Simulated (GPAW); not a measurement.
## Work function of 1T-ZnBr2 monolayer at several levels

Aim: the work function of both faces of 1T-ZnBr2 monolayer, and its spread over functionals and bases. Where a layer proves gapped, the work function hangs on where the smearing puts the Fermi level, and the band edges take its place.

Main program and level: GPAW 26.7.0; GPAW, PAW setups; layer in a repeated cell with vacuum, relaxation of atoms and in-plane cell, in the first sound run; inputs show where later runs differ.

## 1. The starting structure

The cell holds 3 atoms: 2 Br and 1 Zn. Cell: a = 3.315 Å, b = 3.315 Å, c = 16.827 Å, α = 90.0°, β = 90.0°, γ = 120.0°. Vacuum lies along c.

## 2. Relaxation

The atoms are relaxed first, since the surface dipole, and with it the work function, follows the positions of the outer layers.

run.py reads:

```python
import json
import numpy as np
from ase import Atoms
from ase.filters import FrechetCellFilter
from ase.optimize import BFGS
from gpaw import GPAW, PW

slab = Atoms(
    ['Br', 'Zn', 'Br'],
    positions=[
        [1.65730, 0.95684, 7.00000],
        [0.00000, 0.00000, 8.41332],
        [-0.00000, 1.91368, 9.82663]],
    cell=[[3.31459, 0.0, 0.0], [-1.6573, 2.87052, 0.0], [0.0, 0.0, 16.8266]],
    pbc=[True, True, True])

slab.calc = GPAW(mode=PW(600), xc='PBE', kpts={'size': (12, 12, 1), 'gamma': True},
                 occupations={'name': 'fermi-dirac', 'width': 0.05}, nbands='160%',
                 convergence={'density': 1e-05}, maxiter=200,
                 symmetry={'tolerance': 1e-3}, txt='slab.txt')
result = {}
# The in-plane cell is free; stress needs a cell that repeats along all three vectors
path = []
opt = BFGS(FrechetCellFilter(slab, mask=[1, 1, 0, 0, 0, 1]), maxstep=0.2)
opt.attach(lambda: path.append((slab.get_potential_energy(), slab.positions.tolist(), slab.get_forces().tolist())))
result['relaxed'] = bool(opt.run(fmax=0.02, steps=45))
result['path'] = path
result['cell'] = slab.cell.tolist()
print('in-plane lattice', slab.cell.cellpar().round(4)[[0, 1, 5]])
energy = slab.get_potential_energy()
fermi = slab.calc.get_fermi_level()
v = slab.calc.get_electrostatic_potential().mean((0, 1)) - fermi
n = slab.calc.get_pseudo_density().mean((0, 1))
L = slab.cell[2, 2]
z = np.arange(len(v)) * L / len(v)
low, high = slab.positions[:, 2].min(), slab.positions[:, 2].max()
below, above = np.interp([low - 4.8, high + 4.8], z, v)
slopes = [np.interp(x, z, np.gradient(v, z)) for x in (low - 4.8, high + 4.8)]
eps = np.array([[slab.calc.get_eigenvalues(k, s) for k in range(len(slab.calc.get_ibz_k_points()))]
                for s in range(slab.calc.get_number_of_spins())]) - fermi
top, bottom = eps[eps < 0].max(), eps[eps > 0].min()
dipole = slab.get_dipole_moment()[2]
print(f'energy {energy:.4f} eV, Fermi level {fermi:.4f} eV, dipole {dipole:.5f} e A')
print(f'potential 4.8 A off the faces, from the Fermi level: lower {below:.4f} eV, upper {above:.4f} eV')
print(f'slope of the potential there: lower {slopes[0]:.5f}, upper {slopes[1]:.5f} eV/A')
print(f'nearest levels on the mesh: {top:.4f} and {bottom:.4f} eV')
print('magnetic moment', round(slab.get_magnetic_moment(), 3))
result.update(energy=energy, fermi=fermi, dipole=dipole, below=below, above=above, slopes=slopes, edges=[top, bottom],
              z=z.tolist(), v=v.tolist(), n=n.tolist(), positions=slab.positions.tolist(),
              forces=slab.get_forces(apply_constraint=False).tolist(), moments=slab.get_magnetic_moments().tolist())
json.dump(result, open('result.json', 'w'))
```

Launch:

```
> OMP_NUM_THREADS=1 OPENBLAS_NUM_THREADS=1 python run.py
```

The log of the run:

```text
Step          Energy          fmax
BFGS:    0       -5.317287        3.954356
BFGS:    1       -5.905294        2.987362
BFGS:    2       -6.701734        1.069212
BFGS:    3       -6.798907        0.510396
BFGS:    4       -6.820761        0.439540
BFGS:    5       -6.833306        0.474911
BFGS:    6       -6.856593        0.438316
BFGS:    7       -6.879172        0.281753
BFGS:    8       -6.890540        0.094960
BFGS:    9       -6.892156        0.024540
BFGS:   10       -6.892248        0.002380
in-plane lattice [  3.7972   3.7972 120.0001]
energy -6.8922 eV, Fermi level -2.0976 eV, dipole 0.00024 e A
potential 4.8 A off the faces, from the Fermi level: lower 5.2665 eV, upper 5.2654 eV
slope of the potential there: lower 0.00025, upper 0.00029 eV/A
nearest levels on the mesh: -1.8223 and 1.6785 eV
magnetic moment 0.0
```

The job ended after 5.2 min (1 thread of Intel Xeon Platinum 8375C at 2.90GHz (Ice Lake), shared host; peak memory 0.45 GiB).

Numbers from this step:

- dipole along the normal: 2.44e-4 e·Å
- levels nearest the Fermi level on the mesh: -1.822, 1.679 eV from the Fermi level

Table of electrostatic potential energy of an electron (without an applied field's), less the Fermi level, planar mean by z:

z (Å), electrostatic potential energy of an electron (without an applied field's), less the Fermi level, planar mean (eV) and a bar from the least value:
```
      0.0        5.3 ##############################
      0.5        5.3 ##############################
      1.0        5.3 ##############################
      1.5        5.3 ##############################
      2.0        5.3 ##############################
      2.5        5.3 ##############################
      3.0        5.3 ##############################
      3.5        5.3 ##############################
      4.0        5.3 ##############################
      4.5        5.2 ##############################
      5.0        5.2 ##############################
      5.5        4.8 #############################
      6.0        2.9 ##########################
      6.5       -4.7 #############
      7.0      -12.1 
      7.5       -4.2 ##############
      8.0       -4.1 ##############
      8.5       -6.8 #########
      9.0       -2.9 ################
      9.5       -7.0 #########
     10.0      -11.6 #
     10.5       -1.1 ###################
     11.0        3.9 ############################
     11.5        5.0 ##############################
     12.0        5.2 ##############################
     12.5        5.3 ##############################
     13.0        5.3 ##############################
     13.5        5.3 ##############################
     14.0        5.3 ##############################
     14.5        5.3 ##############################
     15.0        5.3 ##############################
     15.5        5.3 ##############################
     16.0        5.3 ##############################
     16.5        5.3 ##############################
```

Pseudo valence density, planar mean against z:

z (Å), pseudo valence density, planar mean (e/Å³) and a bar:
```
      3.5       0.00 
      4.0       0.00 
      4.5       0.00 
      5.0       0.01 
      5.5       0.03 #
      6.0       0.13 ###
      6.5       0.31 ########
      7.0       0.32 #########
      7.5       0.35 #########
      8.0       0.54 ###############
      8.5       1.10 ##############################
      9.0       0.36 ##########
      9.5       0.36 ##########
     10.0       0.31 ########
     10.5       0.26 #######
     11.0       0.08 ##
     11.5       0.02 
     12.0       0.00 
     12.5       0.00 
     13.0       0.00 
     13.5       0.00
```

The relaxation lowered the energy of the cell by 1.57 eV (energies extrapolated to zero smearing; the optimiser's log prints free energies). The largest force left on a free atom is 0.0024 eV/Å.

## 3. The slab's potential

With the geometry fixed, the planar mean of the potential gives the vacuum level on each side.

This step: GPAW, PAW setups; slab in vacuum (GPAW 26.7.0).

The cell differs from the one that the last finished run ended in (c 16.827 → 16.965 Å).

Changes to run.py since step 2:

```diff
@@ -3,4 +3,2 @@
 from ase import Atoms
-from ase.filters import FrechetCellFilter
-from ase.optimize import BFGS
 from gpaw import GPAW, PW
@@ -10,21 +8,14 @@
     positions=[
-        [1.65730, 0.95684, 7.00000],
-        [0.00000, 0.00000, 8.41332],
-        [-0.00000, 1.91368, 9.82663]],
-    cell=[[3.31459, 0.0, 0.0], [-1.6573, 2.87052, 0.0], [0.0, 0.0, 16.8266]],
-    pbc=[True, True, True])
+        [1.89863, 1.09617, 7.00000],
+        [-0.00000, 0.00000, 8.48265],
+        [0.00000, 2.19234, 9.96528]],
+    cell=[[3.79724, 0.0, 0.0], [-1.89863, 3.28851, 0.0], [0.0, 0.0, 16.9653]],
+    pbc=[True, True, False])
 
-slab.calc = GPAW(mode=PW(600), xc='PBE', kpts={'size': (12, 12, 1), 'gamma': True},
+slab.calc = GPAW(mode=PW(400), xc='PBE', kpts={'size': (12, 12, 1), 'gamma': True},
                  occupations={'name': 'fermi-dirac', 'width': 0.05}, nbands='160%',
                  convergence={'density': 1e-05}, maxiter=200,
+                 poissonsolver={'dipolelayer': 'xy'},
                  symmetry={'tolerance': 1e-3}, txt='slab.txt')
 result = {}
-# The in-plane cell is free; stress needs a cell that repeats along all three vectors
-path = []
-opt = BFGS(FrechetCellFilter(slab, mask=[1, 1, 0, 0, 0, 1]), maxstep=0.2)
-opt.attach(lambda: path.append((slab.get_potential_energy(), slab.positions.tolist(), slab.get_forces().tolist())))
-result['relaxed'] = bool(opt.run(fmax=0.02, steps=45))
-result['path'] = path
-result['cell'] = slab.cell.tolist()
-print('in-plane lattice', slab.cell.cellpar().round(4)[[0, 1, 5]])
 energy = slab.get_potential_energy()
```

The log of the run:

```text
energy -6.8432 eV, Fermi level -1.8405 eV, dipole -0.00031 e A
potential 4.8 A off the faces, from the Fermi level: lower 4.9819 eV, upper 4.9842 eV
slope of the potential there: lower -0.00003, upper 0.00003 eV/A
nearest levels on the mesh: -2.1043 and 1.3914 eV
magnetic moment 0.0
```

Elapsed: 19 s, on 1 thread; peak memory 0.2 GiB.

Numbers from this step:

* dipole along the normal: -3.05e-4 e·Å
* levels nearest the Fermi level on the mesh: -2.104, 1.391 eV from the Fermi level
* upper work function: 4.984 eV
* lower work function: 4.982 eV
* upper ionisation energy: 7.089 eV

The electrostatic potential energy of an electron (without an applied field's), less the Fermi level, planar mean by z:

```csv
z (Å),"electrostatic potential energy of an electron (without an applied field's), less the Fermi level, planar mean (eV)"
0.0,4.98
0.5,4.98
1.0,4.98
1.5,4.98
2.0,4.98
2.5,4.98
3.0,4.98
3.5,4.98
4.0,4.98
4.5,4.97
5.0,4.90
5.5,4.60
6.0,3.07
6.5,-3.44
7.0,-12.6
7.5,-5.50
8.0,-3.83
8.5,-7.27
9.0,-3.57
9.5,-6.08
10.0,-12.4
10.5,-2.68
11.0,3.27
11.5,4.64
12.0,4.91
12.5,4.97
13.0,4.98
13.5,4.98
14.0,4.98
14.5,4.98
15.0,4.98
15.5,4.98
16.0,4.98
16.5,4.98
```

Table of pseudo valence density, planar mean by z:

```csv
z (Å),"pseudo valence density, planar mean (e/Å³)"
0.00,0
0.64,0
1.06,0
1.70,0
2.33,2.0e-6
2.97,6.4e-6
3.39,2.6e-5
4.03,2.0e-4
4.67,0.00150
5.30,0.0115
5.73,0.0444
6.36,0.245
7.00,0.309
7.42,0.365
8.06,0.496
8.69,0.923
9.33,0.337
9.76,0.343
10.39,0.313
11.03,0.0853
11.45,0.0226
12.09,0.00295
12.72,3.9e-4
13.36,5.5e-5
13.78,1.5e-5
14.42,0
15.06,1.2e-6
15.69,0
16.12,0
16.75,0
```

The layer is gapped, so the Fermi level lies somewhere inside the gap, set by smearing and numerics, and these work functions are no property of the material; the band edges below the vacuum level are. The potential is flat to 3.4e-5 eV/Å where it is read, so the vacuum is wide enough.

## 4. OptPBE vdW: xc = "optPBE-vdW"

The same geometry under optPBE-vdW, to see how far the functional moves the levels against the vacuum (the van der Waals functionals take revPBE setups).

Changes to run.py since step 3:

```diff
@@ -14,3 +14,3 @@
 
-slab.calc = GPAW(mode=PW(400), xc='PBE', kpts={'size': (12, 12, 1), 'gamma': True},
+slab.calc = GPAW(mode=PW(400), xc='optPBE-vdW', kpts={'size': (12, 12, 1), 'gamma': True},
                  occupations={'name': 'fermi-dirac', 'width': 0.05}, nbands='160%',
```

The log of the run:

```text
energy -42.0656 eV, Fermi level -1.9069 eV, dipole -0.00031 e A
potential 4.8 A off the faces, from the Fermi level: lower 5.1076 eV, upper 5.1100 eV
slope of the potential there: lower -0.00005, upper 0.00005 eV/A
nearest levels on the mesh: -2.2087 and 1.3146 eV
magnetic moment 0.0
```

The job ended after 26 s (1 thread; peak memory 0.34 GiB).

This step gave:

| Property | Result |
| --- | --- |
| levels nearest the Fermi level on the mesh | -2.209, 1.315 eV from the Fermi level |
| upper work function | 5.110 eV |
| lower work function | 5.108 eV |
| upper ionisation energy | 7.319 eV |

Electrostatic potential energy of an electron (without an applied field's), less the Fermi level, planar mean against z:

```csv
z (Å),"electrostatic potential energy of an electron (without an applied field's), less the Fermi level, planar mean (eV)"
0.0,5.11
0.5,5.11
1.0,5.11
1.5,5.11
2.0,5.11
2.5,5.11
3.0,5.11
3.5,5.11
4.0,5.10
4.5,5.09
5.0,5.01
5.5,4.68
6.0,3.11
6.5,-3.44
7.0,-12.7
7.5,-5.59
8.0,-3.95
8.5,-7.39
9.0,-3.69
9.5,-6.17
10.0,-12.4
10.5,-2.67
11.0,3.32
11.5,4.72
12.0,5.03
12.5,5.09
13.0,5.11
13.5,5.11
14.0,5.11
14.5,5.11
15.0,5.11
15.5,5.11
16.0,5.11
16.5,5.11
```

Table of pseudo valence density, planar mean by z:

```csv
z (Å),"pseudo valence density, planar mean (e/Å³)"
0.00,0
0.64,0
1.06,0
1.70,0
2.33,2.3e-6
2.97,9.1e-6
3.39,3.6e-5
4.03,2.6e-4
4.67,0.00169
5.30,0.0119
5.73,0.0448
6.36,0.245
7.00,0.309
7.42,0.365
8.06,0.495
8.69,0.923
9.33,0.337
9.76,0.343
10.39,0.314
11.03,0.0854
11.45,0.0231
12.09,0.00322
12.72,4.8e-4
13.36,7.2e-5
13.78,2.0e-5
14.42,1.8e-6
15.06,1.3e-6
15.69,0
16.12,0
16.75,0
```

Force by atom:

```csv
atom,x (eV/Å),y (eV/Å),z (eV/Å),size
Br1,0.000,0.000,-0.258,0.258
Zn2,0.000,0.000,0.000,0.000
Br3,0.000,0.000,0.258,0.258
```

The highest filled level lies 2.21 eV under the Fermi level, so the ionisation energy from the upper face is 5.110 + 2.21 = 7.319 eV, against 7.089 eV in the base run.

## 5. Self-consistent run: xc = "LDA"

The same geometry under LDA, to see how far the functional moves the levels against the vacuum.

Changes to run.py since step 4:

```diff
@@ -14,3 +14,3 @@
 
-slab.calc = GPAW(mode=PW(400), xc='optPBE-vdW', kpts={'size': (12, 12, 1), 'gamma': True},
+slab.calc = GPAW(mode=PW(400), xc='LDA', kpts={'size': (12, 12, 1), 'gamma': True},
                  occupations={'name': 'fermi-dirac', 'width': 0.05}, nbands='160%',
```

The log of the run:

```text
energy -8.3854 eV, Fermi level -2.1615 eV, dipole -0.00030 e A
potential 4.8 A off the faces, from the Fermi level: lower 5.2805 eV, upper 5.2828 eV
slope of the potential there: lower -0.00003, upper 0.00003 eV/A
nearest levels on the mesh: -2.0137 and 1.2846 eV
magnetic moment 0.0
```

It took 18 s on 1 thread; peak memory 0.19 GiB.

This step gave:

* levels nearest the Fermi level on the mesh: -2.014, 1.285 eV from the Fermi level
* upper work function: 5.283 eV
* lower work function: 5.280 eV
* upper ionisation energy: 7.296 eV

Electrostatic potential energy of an electron (without an applied field's), less the Fermi level, planar mean against z:

```csv
z (Å),"electrostatic potential energy of an electron (without an applied field's), less the Fermi level, planar mean (eV)"
0.0,5.28
0.5,5.28
1.0,5.28
1.5,5.28
2.0,5.28
2.5,5.28
3.0,5.28
3.5,5.28
4.0,5.28
4.5,5.26
5.0,5.20
5.5,4.90
6.0,3.36
6.5,-3.12
7.0,-12.2
7.5,-5.11
8.0,-3.41
8.5,-6.84
9.0,-3.14
9.5,-5.69
10.0,-12.0
10.5,-2.36
11.0,3.57
11.5,4.94
12.0,5.21
12.5,5.27
13.0,5.28
13.5,5.28
14.0,5.28
14.5,5.28
15.0,5.28
15.5,5.28
16.0,5.28
16.5,5.28
```

The highest filled level lies 2.01 eV under the Fermi level, so the ionisation energy from the upper face is 5.283 + 2.01 = 7.296 eV, against 7.089 eV in the base run.

## 6. Self-consistent run: xc = "vdW-DF2"

The same geometry under vdW-DF2, to see how far the functional moves the levels against the vacuum (the van der Waals functionals take revPBE setups).

Changes to run.py since step 5:

```diff
@@ -14,3 +14,3 @@
 
-slab.calc = GPAW(mode=PW(400), xc='LDA', kpts={'size': (12, 12, 1), 'gamma': True},
+slab.calc = GPAW(mode=PW(400), xc='vdW-DF2', kpts={'size': (12, 12, 1), 'gamma': True},
                  occupations={'name': 'fermi-dirac', 'width': 0.05}, nbands='160%',
```

The log of the run:

```text
energy -201.7873 eV, Fermi level -1.9876 eV, dipole -0.00031 e A
potential 4.8 A off the faces, from the Fermi level: lower 5.2382 eV, upper 5.2405 eV
slope of the potential there: lower -0.00011, upper 0.00011 eV/A
nearest levels on the mesh: -2.1884 and 1.1090 eV
magnetic moment 0.0
```

It took 27 s on 1 thread; peak memory 0.34 GiB.

This step gave:

- levels nearest the Fermi level on the mesh: -2.188, 1.109 eV from the Fermi level
- upper work function: 5.241 eV
- lower work function: 5.238 eV
- upper ionisation energy: 7.429 eV

The highest filled level lies 2.19 eV under the Fermi level, so the ionisation energy from the upper face is 5.241 + 2.19 = 7.429 eV, against 7.089 eV in the base run.

## 7. Self-consistent run: xc = "RPBE"

The same geometry under RPBE, to see how far the functional moves the levels against the vacuum.

Changes to run.py since step 6:

```diff
@@ -14,3 +14,3 @@
 
-slab.calc = GPAW(mode=PW(400), xc='vdW-DF2', kpts={'size': (12, 12, 1), 'gamma': True},
+slab.calc = GPAW(mode=PW(400), xc='RPBE', kpts={'size': (12, 12, 1), 'gamma': True},
                  occupations={'name': 'fermi-dirac', 'width': 0.05}, nbands='160%',
```

The log of the run:

```text
energy -6.0372 eV, Fermi level -1.6861 eV, dipole -0.00031 e A
potential 4.8 A off the faces, from the Fermi level: lower 4.8364 eV, upper 4.8387 eV
slope of the potential there: lower -0.00004, upper 0.00004 eV/A
nearest levels on the mesh: -2.1852 and 1.4294 eV
magnetic moment 0.0
```

It took 19 s on 1 thread; peak memory 0.2 GiB.

Numbers from this step:

```yaml
levels_nearest_the_fermi_level_on_the_mesh: -2.185, 1.429 eV from the Fermi level
upper_work_function: 4.839 eV
lower_work_function: 4.836 eV
upper_ionisation_energy: 7.024 eV
```

Electrostatic potential energy of an electron (without an applied field's), less the Fermi level, planar mean against z:

z (Å), electrostatic potential energy of an electron (without an applied field's), less the Fermi level, planar mean (eV) and a bar from the least value:
```
        0        4.8 ##############################
        1        4.8 ##############################
        2        4.8 ##############################
        3        4.8 ##############################
        4        4.8 ##############################
        5        4.8 ##############################
        6        2.9 ###########################
        7      -12.8 
        8       -4.0 ###############
        9       -3.8 ###############
       10      -12.5 
       11        3.1 ###########################
       12        4.8 ##############################
       13        4.8 ##############################
       14        4.8 ##############################
       15        4.8 ##############################
       16        4.8 ##############################
```

The highest filled level lies 2.19 eV under the Fermi level, so the ionisation energy from the upper face is 4.839 + 2.19 = 7.024 eV, against 7.089 eV in the base run.

## 8. Self-consistent run: xc = "revPBE"

The same geometry under revPBE, to see how far the functional moves the levels against the vacuum.

Changes to run.py since step 7:

```diff
@@ -14,3 +14,3 @@
 
-slab.calc = GPAW(mode=PW(400), xc='RPBE', kpts={'size': (12, 12, 1), 'gamma': True},
+slab.calc = GPAW(mode=PW(400), xc='revPBE', kpts={'size': (12, 12, 1), 'gamma': True},
                  occupations={'name': 'fermi-dirac', 'width': 0.05}, nbands='160%',
```

The log of the run:

```text
energy -6.1077 eV, Fermi level -1.7176 eV, dipole -0.00031 e A
potential 4.8 A off the faces, from the Fermi level: lower 4.8568 eV, upper 4.8591 eV
slope of the potential there: lower -0.00004, upper 0.00004 eV/A
nearest levels on the mesh: -2.1552 and 1.4343 eV
magnetic moment 0.0
```

Run time: 19 s. Hardware: 1 thread; peak memory 0.2 GiB.

This step gave:

```yaml
levels_nearest_the_fermi_level_on_the_mesh: -2.155, 1.434 eV from the Fermi level
upper_work_function: 4.859 eV
lower_work_function: 4.857 eV
upper_ionisation_energy: 7.014 eV
```

The highest filled level lies 2.16 eV under the Fermi level, so the ionisation energy from the upper face is 4.859 + 2.16 = 7.014 eV, against 7.089 eV in the base run.

(Continued in part 2 of 2.)

[Logs are printed without paths, hosts, clocks, repeated set-up lines and the standing remarks that a program may print on its own settings, such as how far it seeks lower states.]

[Hosts, paths, dates, database ids (printed as entryN), source tags and the programs' standing remarks are cut or masked in the printed files.]
